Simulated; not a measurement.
## Stack of 1T-ZrSSe under 1T-ZnBr2, shifted by two thirds of the diagonal in a perpendicular field

What dipole does a perpendicular field induce in the stack of 1T-ZrSSe under 1T-ZnBr2, shifted by two thirds of the diagonal, and does the gap follow? A positive field points along +c.

Calculated with an electronic-structure code; plane-wave DFT, PBE-D3(BJ), built-in PAW.

Most raw output is cut from this account.

## (1) Starting point

The cell holds 6 atoms: 1 Se, 1 Zr, 1 S, 2 Br and 1 Zn. Cell: a = 3.527 Å, b = 3.527 Å, c = 49.429 Å, α = 90.0°, β = 90.0°, γ = 120.0°. Regions: layer 1: 1T-ZrSSe, 3 atoms (1 Se, 1 Zr and 1 S); layer 2: 1T-ZnBr2, 3 atoms (2 Br and 1 Zn). Vacuum lies along c.

## (2) Relaxation

The starting cell is a guess, so the in-plane lattice and the atoms are relaxed first, with the slab cut off from its images along the normal.

File input.yaml:

```yaml
crystal:
  lattice:
    - [3.527297, 0.0, 0.0]
    - [-1.7636485, 3.0547288087, 0.0]
    - [0.0, 0.0, 49.4288905499]
  atoms:
    - { symbol: Se, position: [0.6666666667, 0.3333333333, 0.4066447735] }
    - { symbol: Zr, position: [0.0, 0.0, 0.4425484869] }
    - { symbol: S, position: [0.3333333333, 0.6666666667, 0.4734530256] }
    - { symbol: Br, position: [0.3333333333, 0.6666666667, 0.5361693836] }
    - { symbol: Zn, position: [0.6666666667, 0.3333333333, 0.5647623051] }
    - { symbol: Br, position: [0.0, 0.0, 0.5933552265] }
  periodic: [true, true, false]
kpoints:
  mp_grid: { grid: [12, 12, 1] }
hamiltonian:
  xc: pbe
  dispersion: d3bj
scf:
  occupations: { method: fermi_dirac, width: 0.05 }
  convergence: { dr2_threshold: 1.0e-09 }
relax:
  f_tol: 0.004
  max_steps: 90
  cell: {}
output:
  write_potential: true
  write_density: true
  volumetric_format: npy
```

On the command line:

```bash
$ dft run input.yaml --threads 4 --pin off --max-ram 6144MiB --backend cpu --events-out ev --progress --plain --runs-dir out
```

It took 3.5 min on 4 threads of Intel Xeon at 2.50GHz (Skylake/Cascade Lake), shared host; peak memory 1.2 GiB.

Relaxation path:

```tsv
step	energy less that of the first step (eV)	largest force component (eV/Å)	volume (Å³)
1	0.0000	1.4729	532.59
2	-0.4543	0.6534	557.75
3	-0.5829	0.2825	577.72
4	-0.6026	0.2004	590.99
5	-0.6077	0.0197	590.76
6	-0.6078	0.0011	590.53
7*	-0.6110	0.0015	590.53
```

Relaxation steps marked * repeat the geometry before them on a plane-wave basis chosen anew for their cell, so energy and pressure can jump there.

Forces are held to the 6 operations that the run works with; a distortion that breaks them can't arise in this run.

```tsv
cell as run	before	after	change
a (Å)	3.527	3.714	+5.3 %
b (Å)	3.527	3.714	+5.3 %
```

The atoms that moved most (Å, along periodic axes as changes of fractional coordinates times the final cell, across vacuum about the mean position):

```tsv
atom	dx	dy	dz	length
S3	0.000	0.000	-0.359	0.359
Br6	0.000	0.000	0.313	0.313
Zn5	0.000	0.000	0.223	0.223
Zr2	0.000	0.000	-0.223	0.223
Br4	0.000	0.000	0.136	0.136
Se1	0.000	0.000	-0.090	0.090
```

Final coordinates:

```xyz
6
Lattice="3.7142 0.0000 0.0000 -1.8571 3.2166 0.0000 0.0000 0.0000 49.4289" Properties=species:S:1:pos:R:3
Se    1.8571    1.0722   20.0100
Zr    0.0000    0.0000   21.6521
S     0.0000    2.1444   23.0428
Br    0.0000    2.1444   26.6383
Zn    1.8571    1.0722   28.1385
Br    0.0000    0.0000   29.6420
```

The lattice constant a goes from 3.527 to 3.714 Å.

## (3) Atoms held, field 0, start network

A sawtooth potential applies the field, turning back in the middle of the vacuum. With the dipole correction the typed value is the field outside the slab. The induced dipole is small, so the SCF threshold is tight.

The cell differs from the one that the last finished run ended in (c 49.429 → 27.632 Å).

File input.yaml:

```yaml
crystal:
  lattice:
    - [3.7142052652, 0.0, 0.0]
    - [-1.8571026326, 3.2165961145, 0.0]
    - [0.0, 0.0, 27.6319690172]
  atoms:
    - { symbol: Se, position: [0.6666666667, 0.3333333333, 0.3257096877] }
    - { symbol: Zr, position: [0.0, 0.0, 0.3851371422] }
    - { symbol: S, position: [0.3333333333, 0.6666666667, 0.4354673596] }
    - { symbol: Br, position: [0.3333333333, 0.6666666667, 0.5655879557] }
    - { symbol: Zn, position: [0.6666666667, 0.3333333333, 0.619880852] }
    - { symbol: Br, position: [0.0, 0.0, 0.6742903123] }
kpoints:
  mp_grid: { grid: [18, 18, 1] }
  band_path:
    path: [[0, 0, 0], [0.5, 0, 0], [0.33333333, 0.33333333, 0], [0, 0, 0]]
    npoints: 16
hamiltonian:
  xc: pbe
  dispersion: d3bj
scf:
  occupations: { method: fermi_dirac, width: 0.02585 }
  convergence: { dr2_threshold: 1.0e-10 }
efield:
  axis: 3
  dipole_correction: true
  ramp_position: 0.97
  ramp_width: 0.06
  amplitude: 0
output:
  dos: { projected: true, e_range: [-6, 5] }
  write_potential: true
  write_density: true
  volumetric_format: npy
  elf: true
```

Wall time 49 s (4 threads); peak memory 0.98 GiB; 3 min of CPU time.

This step gave:

- dipole along the normal: 0.01019 e·Å
- gap along the path: 0.6795 eV
- smallest direct gap along the path: 1.252 eV
- step between the vacuum levels: -0.1543 eV
- ionisation energy, upper face: 5.690 eV
- electron affinity, upper face: 5.010 eV
- ionisation energy, lower face: 5.844 eV
- gap, the smaller of path and mesh: 0.6795 eV

Running mean over a fixed 2.7 Å (it still follows the layers) of the planar mean; the ramp of the sawtooth is left out. The electron's electrostatic potential energy less the Fermi level by z:

```tsv
z (Å)	electron's electrostatic potential energy less the Fermi level (eV)
3.5	5.52
4.0	5.52
4.5	5.52
5.0	5.52
5.5	5.51
6.0	5.48
6.5	5.35
7.0	4.73
7.5	3.44
8.0	1.88
8.5	0.0845
9.0	-2.38
9.5	-5.47
10.0	-7.20
10.5	-8.00
11.0	-8.24
11.5	-7.29
12.0	-4.44
12.5	-1.32
13.0	0.946
13.5	2.64
14.0	2.54
14.5	0.393
15.0	-1.61
15.5	-3.28
16.0	-5.13
16.5	-5.94
17.0	-5.60
17.5	-5.75
18.0	-5.77
18.5	-4.23
19.0	-2.38
19.5	-0.679
20.0	1.86
20.5	4.23
21.0	5.14
21.5	5.32
22.0	5.35
22.5	5.36
23.0	5.36
23.5	5.36
24.0	5.36
```

The density of states has structure finer than the step of the table below, so its rows give means over 0.2 eV, whole bins alone (the curve runs from -6 to 2.35 eV). Peaks (eV: height): -3.79: 12.0, -3.66: 13.5, -3.16: 12.0, -3.02: 19.1, -2.88: 10.4, -2.14: 24.7, -1.73: 12.4.

Table of density of states by energy, zero at the Fermi level of the run, which the smearing sets inside the gap; means over each step:

```tsv
energy (eV)	density of states (states/eV a cell)
-5.8	1.37
-5.6	4.08
-5.4	2.61
-5.2	0.201
-5.0	1.03
-4.8	2.50
-4.6	3.35
-4.4	3.80
-4.2	4.63
-4.0	3.86
-3.8	6.95
-3.6	7.02
-3.4	5.67
-3.2	8.03
-3.0	8.04
-2.8	8.05
-2.6	3.94
-2.4	5.23
-2.2	9.71
-2.0	6.79
-1.8	8.38
-1.6	4.92
-1.4	3.82
-1.2	2.14
-1.0	2.54
-0.8	0.477
-0.6	0.373
-0.4	0.186
-0.2	0
0.0	0
0.2	0
0.4	0.750
0.6	1.39
0.8	1.67
1.0	2.82
1.2	2.42
1.4	1.52
1.6	1.35
1.8	1.61
2.0	3.10
2.2	4.44
```

Projected DOS per atom over height of the atomic layer and energy from the Fermi level. Layers: Se Zr S Br Zn Br from below.

Ten even steps from '0' (0.00 states/eV) to '9' (2.72 states/eV), each cell a mean:
```
170020
040000
040000
070000
040000
000000
000000
000000
201000
513000
713404
412909
411607
435304
369505
324505
335302
134202
012303
000101
000333
000232
```
Columns: height of the atomic layer (Å) from 9 to 18.6 (not evenly spaced); rows upwards: energy from the Fermi level (eV) from -5.96 to 2.32.

The electronic bands at the labelled points (eV, zero at the Fermi level of the run, which the smearing sets inside the gap):

```tsv
point	band 27	band 28	band 29	band 30	band 31	band 32	band 33	band 34
Γ	-1.58	-1.44	-0.33	-0.33	0.93	0.93	1.67	2.22
halfway	-2.27	-1.65	-1.23	-1.10	0.71	2.08	2.35	2.82
M	-2.15	-1.81	-1.74	-1.34	0.35	1.89	2.55	2.86
halfway	-2.36	-2.22	-2.04	-1.81	1.07	2.40	2.45	2.61
K	-2.34	-2.31	-2.22	-2.07	1.67	2.16	2.44	2.68
halfway	-2.22	-2.00	-1.85	-1.12	1.23	1.67	2.67	2.98
Γ	-1.58	-1.44	-0.33	-0.33	0.93	0.93	1.67	2.22
```

Valence density in the ca plane at fractional y = 0.000, with atoms of Zr and Br within 0.2 Å of it. It is the smooth field of the valence electrons, not physical close to the nuclei.

Values in e/Å³, 6 rows by 16 columns, each cell a mean:
```
0.0 0.0 0.0 0.0 0.0 0.1 0.7 3.3 0.7 0.0 0.0 0.0 0.0 0.1 0.6 0.9
0.0 0.0 0.0 0.0 0.0 0.2 0.3 0.6 0.3 0.1 0.0 0.1 0.2 0.1 0.3 0.5
0.0 0.0 0.0 0.0 0.0 0.3 0.3 0.2 0.3 0.2 0.0 0.1 0.4 0.3 0.1 0.1
0.0 0.0 0.0 0.0 0.0 0.2 0.3 0.2 0.3 0.2 0.0 0.1 0.3 0.2 0.2 0.2
0.0 0.0 0.0 0.0 0.0 0.1 0.3 1.3 0.3 0.1 0.0 0.0 0.1 0.1 0.4 0.8
0.0 0.0 0.0 0.0 0.0 0.1 0.9 3.6 0.9 0.0 0.0 0.0 0.0 0.1 0.6 0.7
```
Columns run along c (16.0 Å, from fractional 0.12 to 0.70 of the cell), rows up along a (3.7 Å). Atoms in or near the plane, at fractional coordinates: Zr at (0.39, 0.00), Br at (0.67, 0.00).

ELF in the ca plane at fractional y = 0.000, with atoms of Zr and Br within 0.2 Å of it. It is the smooth field of the valence electrons, not physical close to the nuclei.

Ten even steps from '0' (0.00) to '9' (0.89), each cell a mean:
```
01116857720000000000000037950289863100000000
23323788412210000011211015898899742000000000
56652232246642000245653112689987521000000000
78875212578874001578874211245542100000000000
88876324688875101689985211111000000000000000
88876313688874101588885211122211000000000000
67763111367763001467763112467775310000000000
45532565324431000123331114799998641000000000
12115878611100000000000026974699852100000000
00017715830000000000000037830189863100000000
```
Columns run along c (16.0 Å, from fractional 0.30 to 0.88 of the cell), rows up along a (3.7 Å). Atoms in or near the plane, at fractional coordinates: Zr at (0.39, 0.00), Br at (0.67, 0.00).

Electrostatic potential energy in the ca plane at fractional y = 0.000, with atoms of Zr and Br within 0.2 Å of it. With pseudopotentials it is smooth inside the atoms' cores, unlike the true potential.

Ten even steps from '0' (-36 eV) to '9' (6 eV), each cell a mean:
```
99999999999999999999872000058999999999999998
99999999999999999999875100368999999999999998
99999999999999999999887655688999999999999988
99999999999999999998888888888899999998888888
99999999999999999988788888888899999998888888
99999999999999999988888888888899999998888888
99999999999999999998888767788999999999888888
99999999999999999999986422578999999999999998
99999999999999999999873000158999999999999998
99999999999999999999861000047999999999999998
```
Columns run along c (16.0 Å, from fractional 0.07 to 0.64 of the cell; values clipped at the 3rd and 97th percentile), rows up along a (3.7 Å). Atoms in or near the plane, at fractional coordinates: Zr at (0.39, 0.00).

The gap is 0.68 eV, with the valence edge 5.69 eV and the conduction edge 5.01 eV under the upper vacuum level.

## (4) Atoms held, field 0.1 V/Å

Changes to input.yaml since step 3:

```diff
@@ -26,7 +26,6 @@
   dipole_correction: true
-  ramp_position: 0.97
-  ramp_width: 0.06
-  amplitude: 0
+  ramp_position: 0.9602
+  ramp_width: 0.0796
+  amplitude: 0.1
 output:
-  dos: { projected: true, e_range: [-6, 5] }
   write_potential: true
@@ -34,2 +33 @@
   volumetric_format: npy
-  elf: true
```

Elapsed: 51 s, on 4 threads; peak memory 0.96 GiB.

The dipole is 0.0748 e·Å, 0.0646 e·Å from its value without field, and the gap 0.685 eV.

## (5) Single point, field -0.1 V/Å

Changes to input.yaml since step 4:

```diff
@@ -28,3 +28,3 @@
   ramp_width: 0.0796
-  amplitude: 0.1
+  amplitude: -0.1
 output:
```

Elapsed: 50 s, on 4 threads; peak memory 0.97 GiB; 3.1 min of CPU time.

The dipole is -0.0543 e·Å, -0.0645 e·Å from its value without field, and the gap 0.674 eV.

## (6) Response, atoms held

This step: plane-wave DFT, PBE-D3(BJ), built-in PAW; response to a field along the normal, atoms held.

The dipoles give the slope, and the difference of two potentials shows where the field is screened.

This step gave:

```
equivalent conductor thickness p/(ε₀AE) : 9.780 Å
distance between the outer atoms        : 9.632 Å
```

Dipole of the cell against applied field:

```tsv
applied field (V/Å)	dipole of the cell (e·Å)
-0.1000	-0.0543
0.0000	0.0102
0.1000	0.0748
```

Local field over the applied field, running mean. From the potentials at -0.1 and 0.1 V/Å; running mean over 2.8 Å. Table of local field over applied field by z:

```tsv
z (Å)	local field over applied field
4.5	0.999
5.0	0.996
5.5	0.987
6.0	0.962
6.5	0.903
7.0	0.791
7.5	0.639
8.0	0.476
8.5	0.313
9.0	0.178
9.5	0.0915
10.0	0.0554
10.5	0.0478
11.0	0.0584
11.5	0.102
12.0	0.187
12.5	0.298
13.0	0.405
13.5	0.469
14.0	0.480
14.5	0.430
15.0	0.332
15.5	0.238
16.0	0.175
16.5	0.147
17.0	0.134
17.5	0.141
18.0	0.166
18.5	0.221
19.0	0.321
19.5	0.465
20.0	0.625
20.5	0.775
21.0	0.894
21.5	0.959
22.0	0.986
22.5	0.996
23.0	0.999
23.5	1.000
```

The induced electron density oscillates, so the rows of the table below give means over windows of 3.02 Å about each position, cut where the curve ends. Its maxima inside the range that stand out by 2 % of the span (Å: e/Å³ per V/Å): 8.1: 0.00368, 10.9: 3.3e-4, 14.7: 0.00319, 17.7: 0.00151. Its minima: 10.1: -8.5e-4, 12.8: -0.00345, 16.6: -0.00153, 19.6: -0.00365.

Electrons, planar mean, per unit field. Table of induced electron density by z; means over each step:

z (Å), induced electron density (e/Å³ per V/Å) and a bar from the least value:
```
     5.54    0.00020 ################
     8.56    0.00158 ##############################
    11.58   -0.00088 #####
    14.60    0.00083 #######################
    17.62   -0.00029 ###########
    20.64   -0.00142
```

The smaller of the gaps on the path and on the k-mesh, counted as 0 under 0.03 eV. Table of gap by applied field:

```tsv
applied field (V/Å)	gap (eV)
-0.1000	0.674
0.0000	0.679
0.1000	0.685
```

By hand: between -0.1 and 0.1 V/Å the dipole changes by 0.1291 e·Å, a slope of 0.6457 e·Å²/V. A perfect conductor of thickness t has p = ε₀AEt, so t = 180.95 × 0.6457 / 11.947 = 9.78 Å (e/ε₀ = 180.95 V·Å, A in Å²).

The induced dipole is that of a conductor 9.78 Å thick.

## (7) Outcome

```json
{
  "gap without field": "0.679 eV",
  "ionisation energy, upper face": "5.69 eV",
  "electron affinity, upper face": "5.01 eV",
  "step between the vacuum levels": "-0.154 eV",
  "equivalent conductor thickness, atoms held": "9.78 Å"
}
```

**Reading.** The induced dipole equals that of a perfect conductor 9.78 Å thick, while the outer atoms lie 9.63 Å apart; an out-of-plane ε follows only once a thickness t is chosen, by 1 − 1/ε = 9.78 Å / t. The two faces differ: the vacuum level above lies 0.15 eV lower than the one below. The gap stays within 0.01 eV of 0.68 eV over the fields run, up to 0.1 V/Å in size. Semilocal functionals give gaps that are too small, and excitons are not included. Spin-orbit coupling is left out.

[Logs are printed without paths, hosts, clocks, repeated set-up lines and the standing remarks that a program may print on its own settings, such as how far it seeks lower states.]

[Hosts, paths, dates, database ids (printed as entryN), source tags and the programs' standing remarks are cut or masked in the printed files.]

[Maps of the electrostatic potential energy from the program leave out the sawtooth potential of an applied field or a dipole correction, so their vacuum need not be flat; planar profiles and work functions include it.]

[The density of states shown here was stored with 400 of the rows of the run's finer table, so its peaks can read low, often by over a quarter, or be missed, and its means over a window can be off by a tenth or more.]
